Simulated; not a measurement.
# Ag(100) / 4.5 Å / 2 layers Au(100) / 5.5 Å / Ag(100): current against voltage, part 2 of 2

How does Ag(100) / 4.5 Å / 2 layers Au(100) / 5.5 Å / Ag(100) conduct as the bias rises, and where does the voltage fall?

unnamed code; plane-wave DFT, PBE, PAW files; density and current solved under bias between two reservoirs (Landauer), atoms on ideal sites; PAW set soft_1.

So far. Step 2 (With a voltage probe of 50 meV): The biased cycles converged, and the potential of a lead differs from one period to the next by at most 92 meV, more than the few hundredths of an eV wanted.

## 3. Coherent transport alone

The probe is taken away, which leaves coherent transport: elastic scattering and the film's resonances stay, the loss of phase and energy in the film goes, and states bound in the film are filled by rule, by the side they lie on.

input.yaml reads:

```yaml
crystal:
  lattice:
    - [2.8893797293, 0.0, 0.0]
    - [0.0, 2.8893797293, 0.0]
    - [0.0, 0.0, 70.9793981859]
  atoms:
    - { symbol: Ag, position: [0.0, 0.0, 0.0986201656] }
    - { symbol: Ag, position: [0.5, 0.5, 0.1274045742] }
    - { symbol: Ag, position: [0.0, 0.0, 0.1561889828] }
    - { symbol: Ag, position: [0.5, 0.5, 0.1849733914] }
    - { symbol: Ag, position: [0.0, 0.0, 0.2137578] }
    - { symbol: Ag, position: [0.5, 0.5, 0.2425422086] }
    - { symbol: Ag, position: [0.0, 0.0, 0.2713266172] }
    - { symbol: Ag, position: [0.5, 0.5, 0.3001110258] }
    - { symbol: Ag, position: [0.0, 0.0, 0.3288954344] }
    - { symbol: Ag, position: [0.5, 0.5, 0.357679843] }
    - { symbol: Ag, position: [0.0, 0.0, 0.3864642516] }
    - { symbol: Ag, position: [0.5, 0.5, 0.4152486602] }
    - { symbol: Au, position: [0.0, 0.0, 0.4786473381] }
    - { symbol: Au, position: [0.5, 0.5, 0.5072640668] }
    - { symbol: Ag, position: [0.5, 0.5, 0.5847513398] }
    - { symbol: Ag, position: [0.0, 0.0, 0.6135357484] }
    - { symbol: Ag, position: [0.5, 0.5, 0.642320157] }
    - { symbol: Ag, position: [0.0, 0.0, 0.6711045656] }
    - { symbol: Ag, position: [0.5, 0.5, 0.6998889742] }
    - { symbol: Ag, position: [0.0, 0.0, 0.7286733828] }
    - { symbol: Ag, position: [0.5, 0.5, 0.7574577914] }
    - { symbol: Ag, position: [0.0, 0.0, 0.7862422] }
    - { symbol: Ag, position: [0.5, 0.5, 0.8150266086] }
    - { symbol: Ag, position: [0.0, 0.0, 0.8438110172] }
    - { symbol: Ag, position: [0.5, 0.5, 0.8725954258] }
    - { symbol: Ag, position: [0.0, 0.0, 0.9013798344] }
kpoints:
  mp_grid: { grid: [7, 7, 1] }
hamiltonian:
  xc: pbe
  pseudopotentials: { kind: paw, paw: { folder: soft_1 } }
scf:
  occupations: { method: fermi_dirac, width: 0.1 }
  max_iter: 80
output:
  current_voltage:
    leads: [[5, 7], [19, 21]]
    bias: [0.5]
    kmesh: [12, 12]
    de: 0.036
    electrode_ends: [11, 14]
  write_potential: true
  write_density: true
  volumetric_format: npy
```

Launch:

```console
> dft run input.yaml --threads 4 --pin off --max-ram 15360MiB --backend cpu --events-out ev --progress --plain --runs-dir out
```

Numbers of over 12 decimals in the logs are rounded to 6 here.

Output:

```text
[...]
Crystal: 26 atoms, lattice volume = 592.573 Å³
Basis set: ecut = 420 eV, 11505 PW (Γ)
Bands: 297, of which v1, the nominal top of the filled ones, is band 247 counted from 1 (246 counted from 0)
Symmetry: 8 space group operations
[...]
k-points: 10 of 49
[...]
SCF iter   1: F=—  HF=-208480.709265 eV  |F-HF|=—  |Δ(HF+E_count)|=         —  Δρ=5.81e-2  dr2=2.21e1  ethr=3.10e-3  ⟨swp⟩=5.3  Hψ=9595  notcnv=0  defer=187
[...]
SCF iter  10: F=-208474.780622 eV  HF=-208474.780622 eV  |F-HF|=1.22e-8  |Δ(HF+E_count)|=   1.50e-7  Δρ=3.40e-6  dr2=7.72e-8  ethr=2.02e-11  ⟨swp⟩=12.1  Hψ=15808  notcnv=0
SCF 1 converged in 10 iterations: F = -208474.780622 eV  dr2 = 7.72e-8
[...]
bias +0 V, iteration  1: dr2 5.08e-2 eV, mean Fermi level 11.9783 eV
bias +0 V, iteration  2: dr2 7.36e-3 eV, mean Fermi level 11.9745 eV
bias +0 V, iteration  3: dr2 8.00e-4 eV, mean Fermi level 11.9766 eV
bias +0 V, iteration  4: dr2 7.99e-5 eV, mean Fermi level 11.9772 eV
bias +0 V, iteration  5: dr2 2.29e-6 eV, mean Fermi level 11.9776 eV
bias +0 V, iteration  6: dr2 1.12e-7 eV, mean Fermi level 11.9777 eV
bias +0 V, iteration  7: dr2 1.48e-8 eV, mean Fermi level 11.9777 eV
bias +0.5 V, iteration  1: dr2 4.23e1 eV, mean Fermi level 11.9624 eV
bias +0.5 V, iteration  2: dr2 6.86e0 eV, mean Fermi level 11.9613 eV
bias +0.5 V, iteration  3: dr2 5.98e-2 eV, mean Fermi level 11.9629 eV
bias +0.5 V, iteration  4: dr2 1.72e-3 eV, mean Fermi level 11.9618 eV
bias +0.5 V, iteration  5: dr2 8.58e-5 eV, mean Fermi level 11.9621 eV
bias +0.5 V, iteration  6: dr2 8.60e-6 eV, mean Fermi level 11.9622 eV
bias +0.5 V, iteration  7: dr2 2.51e-6 eV, mean Fermi level 11.9622 eV
bias +0.5 V, iteration  8: dr2 1.33e-7 eV, mean Fermi level 11.9622 eV
bias +0.5 V, iteration  9: dr2 7.13e-9 eV, mean Fermi level 11.9622 eV
transmission: 120 of 1176 steps passed
transmission: 238 of 1176 steps passed
[...]
transmission: 1176 of 1176 steps passed
[...]
SCF converged after 10 iterations
Free energy (F): -208474.780622 eV
[...]
Internal energy: -208474.580304 eV  (E = F + TS)
E sigma→0 (E₀):  -208474.680463 eV
Entropy (-TS):   -0.200318 eV (-7.705 meV/atom)
Fermi energy:    11.965964 eV
[...]
--- Band table (eV; the first three rows and the last of 10) ---
  k-point 0: bands = [... 243 lower, 9.1775, 9.1775, 9.2941, 9.3056, 9.8452, 10.0498, 10.2458, 10.3326, ... 46 higher]
  k-point 1: bands = [... 243 lower, 9.3611, 9.3629, 9.5309, 9.8668, 10.1103, 10.1327, 10.2680, 10.4283, ... 46 higher]
  k-point 2: bands = [... 243 lower, 9.5772, 9.6908, 10.0160, 10.4167, 10.4241, 10.4282, 11.3397, 11.3735, ... 46 higher]
  k-point 9: bands = [... 243 lower, 14.2127, 14.2152, 14.6331, 14.6367, 14.8330, 14.8390, 15.2320, 15.2366, ... 46 higher]
--- Current–voltage curve ---
[...]
electrodes : end at 29.47 and 41.51 Å
  density    : 310 bands, filled at a thermal energy of 1.000e-1 eV; current at 300 K
[...]
At 0 V the conductance is 7.3644e-7 S, 8.8213e12 S/m².
```

Elapsed: 7.3 min, on 4 threads of Arm Neoverse V1, shared host; peak memory 4.2 GiB.

This step gave:

```yaml
conductance_at_0_v: 8.82e12 S/m²
conductance_at_0_v_per_cell: 0.009505 G₀
current_at_0p5_v: 5.01e-7 A
voltage_drop_at_0p5_v: 0.4914 V
i_v_at_the_lowest_positive_bias_per_cell: 0.01292 G₀
```

Cell area 8.349 Å². Table of current through one cell, I by bias:

```
bias (V)  current through one cell, I (μA)
   0.000                                 0
   0.500                             0.501
```

Curves for up to five of the biases; the window between the two Fermi levels is ±V/2. Transmission per spin, zone mean against energy, zero at the mean Fermi level; read off at these points:

```
energy (eV)      0 V    0.5 V
     -0.540        -  0.00656
     -0.504        -  0.00857
     -0.468        -   0.0129
     -0.432        -   0.0192
     -0.396        -   0.0215
     -0.360        -   0.0234
     -0.324        -   0.0340
     -0.288   0.0104   0.0190
     -0.252  0.00746   0.0240
     -0.216  0.00596   0.0310
     -0.180  0.00518   0.0234
     -0.144  0.00483   0.0143
     -0.108  0.00494  0.00970
     -0.072  0.00543  0.00741
     -0.036  0.00585  0.00623
      0.000  0.00758  0.00564
      0.036   0.0117  0.00547
      0.072   0.0212  0.00829
      0.108   0.0274  0.00626
      0.144   0.0190  0.00753
      0.180   0.0151   0.0107
      0.216   0.0170   0.0183
      0.252   0.0176   0.0306
      0.288   0.0134   0.0263
      0.324        -   0.0183
      0.360        -   0.0180
      0.396        -   0.0209
      0.432        -   0.0175
      0.468        -   0.0136
      0.504        -   0.0132
      0.540        -   0.0166
```

Table of open channels of the leads at 0 V, zone mean by energy, zero at the Fermi level:

```
energy (eV)  channels left  channels right
     -0.288          0.868           0.868
     -0.252          0.924           0.924
     -0.216          0.924           0.924
     -0.180          0.924           0.924
     -0.144          0.924           0.924
     -0.108          0.924           0.924
     -0.072          0.924           0.924
     -0.036          0.868           0.868
      0.000          0.896           0.896
      0.036          0.896           0.896
      0.072          0.896           0.896
      0.108          0.896           0.896
      0.144          0.951           0.951
      0.180          0.951           0.951
      0.216          0.951           0.951
      0.252          0.951           0.951
      0.288          0.951           0.951
```

Table of Hartree potential energy less that at 0 V, planar mean, 0.5 V by z:

```
z (Å)  Hartree potential energy less that at 0 V, planar mean, 0.5 V (eV)
  0.0                                                             -0.0144
  2.5                                                               0.100
  5.0                                                               0.209
  7.5                                                               0.233
 10.0                                                               0.233
 12.5                                                               0.232
 15.0                                                               0.232
 17.5                                                               0.231
 20.0                                                               0.230
 22.5                                                               0.230
 25.0                                                               0.231
 27.5                                                               0.231
 30.0                                                               0.231
 32.5                                                               0.170
 35.0                                                               0.150
 37.5                                                               0.121
 40.0                                                              -0.212
 42.5                                                              -0.257
 45.0                                                              -0.262
 47.5                                                              -0.261
 50.0                                                              -0.260
 52.5                                                              -0.260
 55.0                                                              -0.264
 57.5                                                              -0.266
 60.0                                                              -0.266
 62.5                                                              -0.266
 65.0                                                              -0.265
 67.5                                                              -0.174
 70.0                                                             -0.0595
```

The conductance at 0 V is 8.8e12 S/m², 15 % under the 1.0e13 S/m² of the last finished run.

## 4. Summary of results

| Quantity | Value |
| --- | --- |
| conductance at 0 V, with the probe | 1.0e13 S/m² |
| current density at 0.5 V, with the probe | 6.38e12 A/m² |
| voltage drop at 0.5 V, with the probe | 0.492 V |

What this shows: With the voltage probe the junction passes 6.4e12 A/m² at 0.5 V and has a conductance of 1.0e13 S/m² at 0 V. With 0.011 G0 per surface cell the junction is in the tunnelling regime. 98.3 % of the bias falls between the cuts in the two leads at 0.5 V, the rest at the reservoirs. The leads' potential fails to repeat by up to 92 meV, more than the few hundredths of an eV wanted. On every other k-point the current with the probe differs by up to 32 % (at 0.5 V), so the mesh isn't converged. On every other k-point the current without the probe differs by up to 48 % (at 0.5 V), so the mesh isn't converged. With the voltage probe the current at 0.5 V is 1.06 times that of coherent transport alone, a difference no larger than the currents' own change on the half mesh. Spin-orbit coupling is left out, which matters for Au.

[Logs are printed without paths, hosts, clocks, repeated set-up lines and the standing remarks that a program may print on its own settings, such as how far it seeks lower states.]

[Hosts, paths, dates, database ids (printed as entryN), source tags and the programs' standing remarks are cut or masked in the printed files.]
